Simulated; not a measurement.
**Simulated STM of Ir(100)-(3x1)-Pb surface alloy**

Wanted: filled- and empty-state images of Ir(100)-(3x1)-Pb surface alloy.

Calculated with an electronic-structure code; plane-wave DFT, PBE-D3(BJ), built-in PAW, in the first sound run; inputs show where later runs differ.

## (1) Starting point

The cell holds 12 atoms: 11 Ir and 1 Pb. Its edges and angles: a = 8.146 Å, b = 2.715 Å, c = 23.140 Å, α = 90.0°, β = 90.0°, γ = 90.0°. Vacuum lies along c.

## (2) Relaxation

The structure is relaxed first, because levels and dipoles at a surface follow the positions of the outer atoms.

input.yaml

```yaml
crystal:
  lattice:
    - [8.1458701193, 0.0, 0.0]
    - [0.0, 2.7152900398, 0.0]
    - [0.0, 0.0, 23.14]
  atoms:
    - { symbol: Ir, position: [0.16666667, 0.5, 0.3673292999] }
    - { symbol: Ir, position: [0.5, 0.5, 0.3673292999] }
    - { symbol: Ir, position: [0.83333333, 0.5, 0.3673292999] }
    - { symbol: Ir, position: [0.0, 0.0, 0.4503025065] }
    - { symbol: Ir, position: [0.33333333, 0.0, 0.4503025065] }
    - { symbol: Ir, position: [0.66666667, 0.0, 0.4503025065] }
    - { symbol: Ir, position: [0.16666667, 0.5, 0.5332757131] }
    - { symbol: Ir, position: [0.5, 0.5, 0.5332757131] }
    - { symbol: Ir, position: [0.83333333, 0.5, 0.5332757131] }
    - { symbol: Ir, position: [0.0, 0.0, 0.6162489196] }
    - { symbol: Ir, position: [0.33333333, 0.0, 0.6162489196] }
    - { symbol: Pb, position: [0.66666667, 0.0, 0.6326707001] }
kpoints:
  mp_grid: { grid: [4, 10, 1] }
hamiltonian:
  xc: pbe
  dispersion: d3bj
scf:
  occupations: { method: fermi_dirac, width: 0.1 }
  convergence: { dr2_threshold: 1.0e-08 }
efield:
  axis: 3
  dipole_correction: true
  ramp_position: 0.97
  ramp_width: 0.06
relax:
  f_tol: 0.015
  max_steps: 90
  constraints: [{ sites: [0, 1, 2, 3, 4, 5] }]
output:
  write_potential: true
  write_density: true
  volumetric_format: npy
```

The run is started by

```bash
$ dft run input.yaml --threads 4 --pin off --max-ram 6144MiB --backend cpu --events-out ev --progress --plain --runs-dir out
```

Numbers of over 12 decimals in the logs are rounded to 6 here.

Output:

```text
Engine: dft, x86_64-unknown-linux-gnu
Pseudopotentials: kind: paw
Pseudopotential: Ir, paw, valence charge 17, recommended cutoff 420 eV (normal), Ir.paw
Pseudopotential: Pb, paw, valence charge 14, recommended cutoff 420 eV (normal), Pb.paw
Functional definition: PBE
  parameter kappa = 0.804
  parameter beta = 0.066725
  exchange = pbe_x(kappa = kappa, mu = beta*pi^2/3)
  correlation = pbe_c(beta = beta)
Crystal: 12 atoms, lattice volume = 511.820 Å³
Basis set: ecut = 420 eV, 10107 PW (Γ), exchange–correlation on 120×40×320 points (8 copies of the dense FFT grid, shifted against one another)
Bands: 121, of which v1, the nominal top of the filled ones, is band 101 counted from 1 (100 counted from 0)
Symmetry: 4 space group operations
Space group: Pmm2 (ITA 25), of the structure as read, at distance tolerance 8.0e-5 Å
k-points: 18 of 40
Non-local potential: Ir, projectors of the file, l = 0: 3, l = 1: 2, l = 2: 2, l = 3: 1
Non-local potential: Pb, projectors of the file, l = 0: 2, l = 1: 2, l = 2: 2, l = 3: 2
PAW form: soft (Blöchl's): semilocal exchange-correlation on the pseudo side does not see the compensation charge
PAW one-centre angular grid: Ir, 590 points (default); XC on 64 Gauss nodes
PAW one-centre angular grid: Pb, 590 points (default); XC on 64 Gauss nodes
Initial density: superposition of atomic densities (neutral atoms: chi_scale 0, normalization atom), corrected by the library's trained network
Initial wavefunctions: pseudopotential atomic-orbital guess
Functional: x = pbe(κ = 0.804, μ = 0.219515), c = pbe(β = 0.066725)
SCF iter   1: F=—  HF=-143193.551938 eV  |F-HF|=—  |Δ(HF+E_count)|=         —  Δρ=7.98e-3  dr2=2.19e0  ethr=1.77e-3  p=0.118 e·Å  D=4.18e-2 V/Å  ΔV_dip=-0.97 eV  dr2_dipole=1.44e-1  V_vac-E_F(+/−)=4.26/5.23 eV  ⟨swp⟩=8.4  Hψ=10183  notcnv=0  defer=22
efield: sawtooth ramp at fractional position 0.9700 (set: `efield.ramp_position`, or a place that a band, a saddle search or an elastic batch's reference lends), width 0.0600; the density the first Hamiltonian is built on has a dipole p = 0.118 e·Å; the dipole correction subtracts the counter field D = 4.18e-2 V/Å, which shifts the + side's vacuum level by -0.97 eV against the − side's; the planar-averaged density in the ramp window peaks in size at 5.5e-6 e/Å³
preconditioner: auto → LDOS  [metal: Δε(μ)=0.005 eV  Ē_g=7.284 eV  σ=0.100 eV  W_gap=0.01  n_scr=88 (ndim 8)  ℏωp=17.4 eV  f_vac=0.586  D(μ)=14.06/eV (n_scr^D=68)  β→1.0]
SCF iter   2: F=—  HF=-143193.478775 eV  |F-HF|=—  |Δ(HF+E_count)|=   7.32e-2  Δρ=3.31e-3  dr2=8.21e-2  ethr=1.09e-3  p=0.091 e·Å  D=3.22e-2 V/Å  ΔV_dip=-0.75 eV  dr2_dipole=3.00e-4  V_vac-E_F(+/−)=4.72/5.46 eV  ⟨swp⟩=2.4  Hψ=2817  notcnv=0  defer=50
SCF iter   3: F=—  HF=-143193.475149 eV  |F-HF|=—  |Δ(HF+E_count)|=   3.63e-3  Δρ=1.65e-3  dr2=4.76e-2  ethr=4.08e-5  p=0.100 e·Å  D=3.54e-2 V/Å  ΔV_dip=-0.82 eV  dr2_dipole=2.28e-3  V_vac-E_F(+/−)=4.63/5.44 eV  ⟨swp⟩=2.9  Hψ=4240  notcnv=0  defer=50
SCF iter   4: F=—  HF=-143193.467726 eV  |F-HF|=—  |Δ(HF+E_count)|=   7.42e-3  Δρ=6.07e-4  dr2=6.33e-3  ethr=2.37e-5  p=0.100 e·Å  D=3.55e-2 V/Å  ΔV_dip=-0.82 eV  dr2_dipole=5.88e-4  V_vac-E_F(+/−)=4.66/5.48 eV  ⟨swp⟩=2.0  Hψ=3119  notcnv=0  defer=50
SCF iter   5: F=—  HF=-143193.467012 eV  |F-HF|=—  |Δ(HF+E_count)|=   7.14e-4  Δρ=1.35e-4  dr2=4.94e-4  ethr=3.15e-6  p=0.100 e·Å  D=3.54e-2 V/Å  ΔV_dip=-0.82 eV  dr2_dipole=2.58e-5  V_vac-E_F(+/−)=4.68/5.50 eV  ⟨swp⟩=2.0  Hψ=3035  notcnv=0  defer=50
SCF iter   6: F=—  HF=-143193.466973 eV  |F-HF|=—  |Δ(HF+E_count)|=   3.85e-5  Δρ=4.57e-5  dr2=3.17e-5  ethr=2.46e-7  p=0.101 e·Å  D=3.55e-2 V/Å  ΔV_dip=-0.82 eV  dr2_dipole=2.32e-7  V_vac-E_F(+/−)=4.69/5.51 eV  ⟨swp⟩=2.1  Hψ=3281  notcnv=0  defer=50
SCF iter   7: F=—  HF=-143193.466973 eV  |F-HF|=—  |Δ(HF+E_count)|=   3.96e-7  Δρ=2.05e-5  dr2=5.40e-6  ethr=1.58e-8  p=0.101 e·Å  D=3.56e-2 V/Å  ΔV_dip=-0.82 eV  dr2_dipole=4.25e-8  V_vac-E_F(+/−)=4.69/5.51 eV  ⟨swp⟩=2.9  Hψ=3843  notcnv=0  defer=50
SCF iter   8: F=—  HF=-143193.466540 eV  |F-HF|=—  |Δ(HF+E_count)|=   4.33e-4  Δρ=5.55e-6  dr2=2.09e-7  ethr=2.69e-9  p=0.101 e·Å  D=3.56e-2 V/Å  ΔV_dip=-0.82 eV  dr2_dipole=2.66e-8  V_vac-E_F(+/−)=4.69/5.52 eV  ⟨swp⟩=2.2  Hψ=3403  notcnv=0  defer=49
SCF iter   9: F=—  HF=-143193.466540 eV  |F-HF|=—  |Δ(HF+E_count)|=   4.63e-7  Δρ=1.86e-6  dr2=4.26e-8  ethr=1.04e-10  p=0.101 e·Å  D=3.57e-2 V/Å  ΔV_dip=-0.82 eV  dr2_dipole=6.02e-9  V_vac-E_F(+/−)=4.69/5.52 eV  ⟨swp⟩=3.2  Hψ=4357  notcnv=0  defer=49
SCF iter  10: F=-143193.466541 eV  HF=-143193.466541 eV  |F-HF|=1.62e-8  |Δ(HF+E_count)|=   7.37e-8  Δρ=7.22e-7  dr2=4.82e-9  ethr=4.98e-12  p=0.101 e·Å  D=3.57e-2 V/Å  ΔV_dip=-0.83 eV  dr2_dipole=9.95e-11  V_vac-E_F(+/−)=4.69/5.52 eV  ⟨swp⟩=10.9  Hψ=16023  notcnv=0
SCF 1 converged in 10 iterations: F = -143193.466541 eV  dr2 = 4.82e-9
  greatest PAW one-centre occupation: 1.000 electrons in one spin orbital (limit 2), on the Ir atom at site 5 (counted from 0), in its partial waves of l = 0
relax step   1: F+E_penalty+E_count = -143193.46654052 eV  Δ(F+E_penalty+E_count) = +0.000e0 eV  max|allowed force component| = 1.009e0 eV/Å  Δτ_max = 0.0000 Å  (10 SCF iters, accepted)
Initial density: handed on by an earlier stage of this run
Initial wavefunctions: those handed on with the density
iter 1 solved again at ethr=7.66e-4 eV; its pass at ethr=3.10e-3 eV (dr2=1.54e0 eV) is discarded
SCF iter   1: F=—  HF=-143193.662823 eV  |F-HF|=—  |Δ(HF+E_count)|=         —  Δρ=6.60e-3  dr2=1.51e0  ethr=7.66e-4  p=0.101 e·Å  D=3.57e-2 V/Å  ΔV_dip=-0.83 eV  dr2_dipole=5.47e-1  V_vac-E_F(+/−)=4.66/5.48 eV  ⟨swp⟩=1.2  Hψ=8991  notcnv=0  defer=42
efield: sawtooth ramp at fractional position 0.9700 (set: `efield.ramp_position`, or a place that a band, a saddle search or an elastic batch's reference lends), width 0.0600; the density the first Hamiltonian is built on has a dipole p = 0.101 e·Å; the dipole correction subtracts the counter field D = 3.57e-2 V/Å, which shifts the + side's vacuum level by -0.83 eV against the − side's; the planar-averaged density in the ramp window peaks in size at 2.6e-6 e/Å³
preconditioner: auto → LDOS  [metal: Δε(μ)=0.008 eV  Ē_g=7.335 eV  σ=0.100 eV  W_gap=0.02  n_scr=88 (ndim 8)  ℏωp=17.4 eV  f_vac=0.585  D(μ)=14.07/eV (n_scr^D=68)  β→1.0]
SCF iter   2: F=—  HF=-143193.651322 eV  |F-HF|=—  |Δ(HF+E_count)|=   1.15e-2  Δρ=3.20e-3  dr2=1.36e-1  ethr=7.51e-4  p=0.128 e·Å  D=4.54e-2 V/Å  ΔV_dip=-1.05 eV  dr2_dipole=8.61e-5  V_vac-E_F(+/−)=4.47/5.52 eV  ⟨swp⟩=2.4  Hψ=3288  notcnv=0  defer=42
[...]
SCF iter   7: F=—  HF=-143193.668912 eV  |F-HF|=—  |Δ(HF+E_count)|=   1.66e-6  Δρ=4.02e-6  dr2=1.55e-7  ethr=7.74e-10  p=0.133 e·Å  D=4.69e-2 V/Å  ΔV_dip=-1.09 eV  dr2_dipole=2.47e-9  V_vac-E_F(+/−)=4.43/5.52 eV  ⟨swp⟩=2.0  Hψ=3054  notcnv=0  defer=53
SCF iter   8: F=-143193.668912 eV  HF=-143193.668912 eV  |F-HF|=3.23e-8  |Δ(HF+E_count)|=   2.89e-7  Δρ=1.03e-6  dr2=8.22e-9  ethr=4.98e-12  p=0.133 e·Å  D=4.70e-2 V/Å  ΔV_dip=-1.09 eV  dr2_dipole=4.16e-10  V_vac-E_F(+/−)=4.43/5.52 eV  ⟨swp⟩=9.1  Hψ=17675  notcnv=0
SCF 3 converged in 8 iterations: F = -143193.668912 eV  dr2 = 8.22e-9
relax step   3: F+E_penalty+E_count = -143193.66891243 eV  Δ(F+E_penalty+E_count) = -4.900e-2 eV  max|allowed force component| = 1.252e-1 eV/Å  Δτ_max = 0.0584 Å  (8 SCF iters, accepted)
[...]
relax step   4: F+E_penalty+E_count = -143193.67211306 eV  Δ(F+E_penalty+E_count) = -3.201e-3 eV  max|allowed force component| = 3.827e-2 eV/Å  Δτ_max = 0.0163 Å  (7 SCF iters, accepted)
SCF iter   1: F=—  HF=-143193.672798 eV  |F-HF|=—  |Δ(HF+E_count)|=         —  Δρ=1.80e-4  dr2=2.42e-4  ethr=3.77e-6  p=0.135 e·Å  D=4.77e-2 V/Å  ΔV_dip=-1.10 eV  dr2_dipole=4.62e-5  V_vac-E_F(+/−)=4.41/5.52 eV  ⟨swp⟩=2.9  Hψ=4487  notcnv=0  defer=55
efield: sawtooth ramp at fractional position 0.9700 (set: `efield.ramp_position`, or a place that a band, a saddle search or an elastic batch's reference lends), width 0.0600; the density the first Hamiltonian is built on has a dipole p = 0.135 e·Å; the dipole correction subtracts the counter field D = 4.77e-2 V/Å, which shifts the + side's vacuum level by -1.10 eV against the − side's; the planar-averaged density in the ramp window peaks in size at 3.1e-6 e/Å³
preconditioner: auto → LDOS  [metal: Δε(μ)=0.013 eV  Ē_g=7.289 eV  σ=0.100 eV  W_gap=0.03  n_scr=88 (ndim 8)  ℏωp=17.4 eV  f_vac=0.584  D(μ)=14.59/eV (n_scr^D=72)  β→1.0]
SCF iter   2: F=—  HF=-143193.672754 eV  |F-HF|=—  |Δ(HF+E_count)|=   4.41e-5  Δρ=5.41e-5  dr2=4.83e-5  ethr=1.20e-7  p=0.135 e·Å  D=4.78e-2 V/Å  ΔV_dip=-1.11 eV  dr2_dipole=8.00e-6  V_vac-E_F(+/−)=4.41/5.52 eV  ⟨swp⟩=2.0  Hψ=3576  notcnv=0  defer=55
SCF iter   3: F=—  HF=-143193.672738 eV  |F-HF|=—  |Δ(HF+E_count)|=   1.58e-5  Δρ=4.28e-5  dr2=2.18e-5  ethr=2.40e-8  p=0.135 e·Å  D=4.79e-2 V/Å  ΔV_dip=-1.11 eV  dr2_dipole=5.99e-8  V_vac-E_F(+/−)=4.41/5.52 eV  ⟨swp⟩=2.4  Hψ=3494  notcnv=0  defer=55
SCF iter   4: F=—  HF=-143193.672737 eV  |F-HF|=—  |Δ(HF+E_count)|=   1.50e-6  Δρ=7.37e-6  dr2=5.99e-7  ethr=1.08e-8  p=0.135 e·Å  D=4.78e-2 V/Å  ΔV_dip=-1.11 eV  dr2_dipole=2.10e-8  V_vac-E_F(+/−)=4.41/5.52 eV  ⟨swp⟩=2.6  Hψ=3635  notcnv=0  defer=55
SCF iter   5: F=—  HF=-143193.672290 eV  |F-HF|=—  |Δ(HF+E_count)|=   4.47e-4  Δρ=2.44e-6  dr2=3.64e-8  ethr=2.98e-10  p=0.135 e·Å  D=4.78e-2 V/Å  ΔV_dip=-1.11 eV  dr2_dipole=1.79e-9  V_vac-E_F(+/−)=4.41/5.52 eV  ⟨swp⟩=2.7  Hψ=4035  notcnv=0  defer=55
SCF iter   6: F=-143193.672290 eV  HF=-143193.672290 eV  |F-HF|=3.67e-8  |Δ(HF+E_count)|=   1.11e-7  Δρ=7.99e-7  dr2=5.75e-9  ethr=4.98e-12  p=0.135 e·Å  D=4.78e-2 V/Å  ΔV_dip=-1.11 eV  dr2_dipole=1.01e-10  V_vac-E_F(+/−)=4.41/5.52 eV  ⟨swp⟩=10.9  Hψ=16238  notcnv=0
SCF 5 converged in 6 iterations: F = -143193.672290 eV  dr2 = 5.75e-9
relax step   5: F+E_penalty+E_count = -143193.67229038 eV  Δ(F+E_penalty+E_count) = -1.773e-4 eV  max|allowed force component| = 6.267e-3 eV/Å  Δτ_max = 0.0079 Å  (6 SCF iters, accepted)
NSCF: frozen V_eff on 18 k-points
the band table was solved once a step of the walk had ended and its energy, with any forces and stress, was formed, with the checks that follow a solve (11133 applications of the Hamiltonian). They found nothing against the state; the energy, forces and stress were not computed again (output.eigenvalues in the input reference)
WARN: The input density's exchange-correlation potential varies sharply where the density is thin. Do not read a vacuum level from v_tot or v_xc, or from such a field of the output density. On a cell that repeats whose density bears no net charge and no dipole along the vacuum's axis use v_es (v_loc + v_h of the components); under efield.dipole_correction with no amplitude use v_es + v_field, which holds any external [...]
SCF converged after 6 iterations
Free energy (F): -143193.672290 eV
Harris-Foulkes:  -143193.672290 eV  (|F-HF|=3.67e-8)
Internal energy: -143193.193095 eV  (E = F + TS)
E sigma→0 (E₀):  -143193.432693 eV
Entropy (-TS):   -0.479195 eV (-39.933 meV/atom)
Fermi energy:    5.238900 eV
Dipole field:    D = 0.047841 V/Å  (p = 0.135317 e·Å, saw-weighted, corrected)
Work function:   Φ+ = 4.4105 eV   Φ− = 5.5176 eV
Levels:          The Fermi level and band energies are counted from a zero that moves with the ramp; work functions are not
--- Per-component energies (eV) ---
  E_band       = -4780.259322
  E_kinetic    = 7134.143205
  E_local      = -298116.941726  (includes V_loc(G=0)·N_el)
  E_nonlocal   = 1155.426111
  E_hartree    = 145678.427870
  E_xc         = -3158.740457
  E_vxc        = -3420.266691  (∫ρ·V_xc dr)
  E_paw        = -111866.797634  (= ΣΔE_a)
  E_vpaw       = -2891.430770  (= ΣTr[D̂ρ^β])
  E_aug_tail   = 0.000681  (compensation charges beyond the density's cutoff)
  E_efield     = 0.003237  (sawtooth field / dipole correction)
  E_vefield    = 1.942377  (∫n·V_field dr)
  E_ewald      = 115987.374951
  E_disp       = -6.089333  (pairwise vdW)
  E_smearing   = -0.479195  (= −TS)
  E_closure    = -0.000000  (closes the sum)
  Σ components = -143193.672290   (vs F -143193.672290, Δ=0.00e0)
--- Forces (eV/Å), atoms counted from 1 ---
  atom   1  Ir     0.00000000     0.00000000     0.96993640
  atom   2  Ir    -0.00958267     0.00000000     0.69623570
  atom   3  Ir     0.00958267     0.00000000     0.69623570
  atom   4  Ir    -0.06257001     0.00000000    -0.87322379
  atom   5  Ir     0.06257001     0.00000000    -0.87322379
  atom   6  Ir     0.00000000     0.00000000    -0.60477932
  atom   7  Ir     0.00000000     0.00000000     0.00626686
  atom   8  Ir    -0.00057831     0.00000000    -0.00372152
  atom   9  Ir     0.00057831     0.00000000    -0.00372152
  atom  10  Ir    -0.00403459     0.00000000    -0.00590514
  atom  11  Ir     0.00403459     0.00000000    -0.00590514
  atom  12  Pb     0.00000000     0.00000000     0.00183955
  max |Σ_I F_I| component: 3.40e-5 eV/Å
--- Band table (eV; the first three rows and the last of 18) ---
  k-point 0: bands = [... 97 lower, 4.7498, 4.8824, 5.0046, 5.1325, 5.2511, 5.3806, 5.4986, 5.6207, ... 16 higher]
  k-point 1: bands = [... 97 lower, 4.5567, 4.7573, 4.7795, 4.9913, 5.1837, 5.2462, 5.3227, 5.4378, ... 16 higher]
  k-point 2: bands = [... 97 lower, 4.3347, 4.5088, 4.7733, 4.8996, 4.9742, 5.2134, 5.3408, 5.4394, ... 16 higher]
  k-point 17: bands = [... 97 lower, 5.6274, 5.6792, 5.7978, 5.9549, 6.2026, 6.5470, 6.7797, 6.8800, ... 16 higher]
--- Relaxed structure (5 steps of the walk, 5 accepted, 0 SCFs on fresh bases) ---
  F+E_penalty+E_count = -143193.67229038 eV   max|allowed force component| = 6.267e-3 eV/Å
  atoms:
    - { symbol: Ir, position: [0.166667, 0.5, 0.3673292999] }
    - { symbol: Ir, position: [0.500000, 0.5, 0.3673292999] }
    - { symbol: Ir, position: [0.833333, 0.5, 0.3673292999] }
    - { symbol: Ir, position: [1.6666666704153361e-9, 0.0, 0.450303] }
    - { symbol: Ir, position: [0.333333, 0.0, 0.450303] }
    - { symbol: Ir, position: [0.666667, 0.0, 0.450303] }
    - { symbol: Ir, position: [0.166667, 0.5, 0.532346] }
    - { symbol: Ir, position: [0.503164, 0.5, 0.533691] }
    - { symbol: Ir, position: [0.830170, 0.5, 0.533691] }
    - { symbol: Ir, position: [0.00396255, 0.0, 0.612785] }
    - { symbol: Ir, position: [0.329371, 0.0, 0.612785] }
    - { symbol: Pb, position: [0.666667, 0.0, 0.644429] }
```

Elapsed: 1.9 min, on 4 threads of Intel Xeon Platinum 8259CL at 2.50GHz (Skylake/Cascade Lake), shared host; peak memory 1.9 GiB; 7.4 min of CPU time.

Relaxation path:

| step | energy less that of the first step (eV) | largest force component (eV/Å) |
| --- | --- | --- |
| 1 | 0.0000 | 1.0095 |
| 2 | -0.1534 | 0.8451 |
| 3 | -0.2024 | 0.1252 |
| 4 | -0.2056 | 0.0383 |
| 5 | -0.2057 | 0.0063 |

Forces are held to the 4 operations that the run works with; a distortion that breaks them can't arise in this run.

The atoms that moved most (Å):

| atom | dx | dy | dz | length |
| --- | --- | --- | --- | --- |
| Pb12 | 0.000 | 0.000 | 0.272 | 0.272 |
| Ir10 | 0.032 | 0.000 | -0.080 | 0.086 |
| Ir11 | -0.032 | 0.000 | -0.080 | 0.086 |
| Ir8 | 0.026 | 0.000 | 0.010 | 0.027 |
| Ir9 | -0.026 | 0.000 | 0.010 | 0.027 |
| Ir7 | 0.000 | 0.000 | -0.022 | 0.022 |

The relaxed structure:

```cif
data_structure
_symmetry_space_group_name_H-M 'P 1'
_symmetry_Int_Tables_number 1
_cell_length_a 8.1459
_cell_length_b 2.7153
_cell_length_c 23.1400
_cell_angle_alpha 90.000
_cell_angle_beta 90.000
_cell_angle_gamma 90.000
_cell_volume 511.82
loop_
_atom_site_label
_atom_site_type_symbol
_atom_site_fract_x
_atom_site_fract_y
_atom_site_fract_z
_atom_site_occupancy
Ir1 Ir 0.16667 0.50000 0.36733 1
Ir2 Ir 0.50000 0.50000 0.36733 1
Ir3 Ir 0.83333 0.50000 0.36733 1
Ir4 Ir 0.00000 0.00000 0.45030 1
Ir5 Ir 0.33333 0.00000 0.45030 1
Ir6 Ir 0.66667 0.00000 0.45030 1
Ir7 Ir 0.16667 0.50000 0.53235 1
Ir8 Ir 0.50316 0.50000 0.53369 1
Ir9 Ir 0.83017 0.50000 0.53369 1
Ir10 Ir 0.00396 0.00000 0.61278 1
Ir11 Ir 0.32937 0.00000 0.61278 1
Pb12 Pb 0.66667 0.00000 0.64443 1
```

This step gave:

| Property | Result |
| --- | --- |
| energy at zero smearing | -143193.4327 eV |
| work function, upper face | 4.411 eV |
| work function, lower face | 5.518 eV |
| dipole along the normal | 0.1353 e·Å |
| step between the vacuum levels | -1.107 eV |

The relaxation took 5 steps and lowered the energy by 0.21 eV; the largest force on the free atoms ends at 0.0063 eV/Å.

The work function of the upper face is 4.41 eV.

(Continued in part 2 of 3.)

[Logs are printed without paths, hosts, clocks, repeated set-up lines and the standing remarks that a program may print on its own settings, such as how far it seeks lower states.]

[Hosts, paths, dates, database ids (printed as entryN), source tags and the programs' standing remarks are cut or masked in the printed files.]
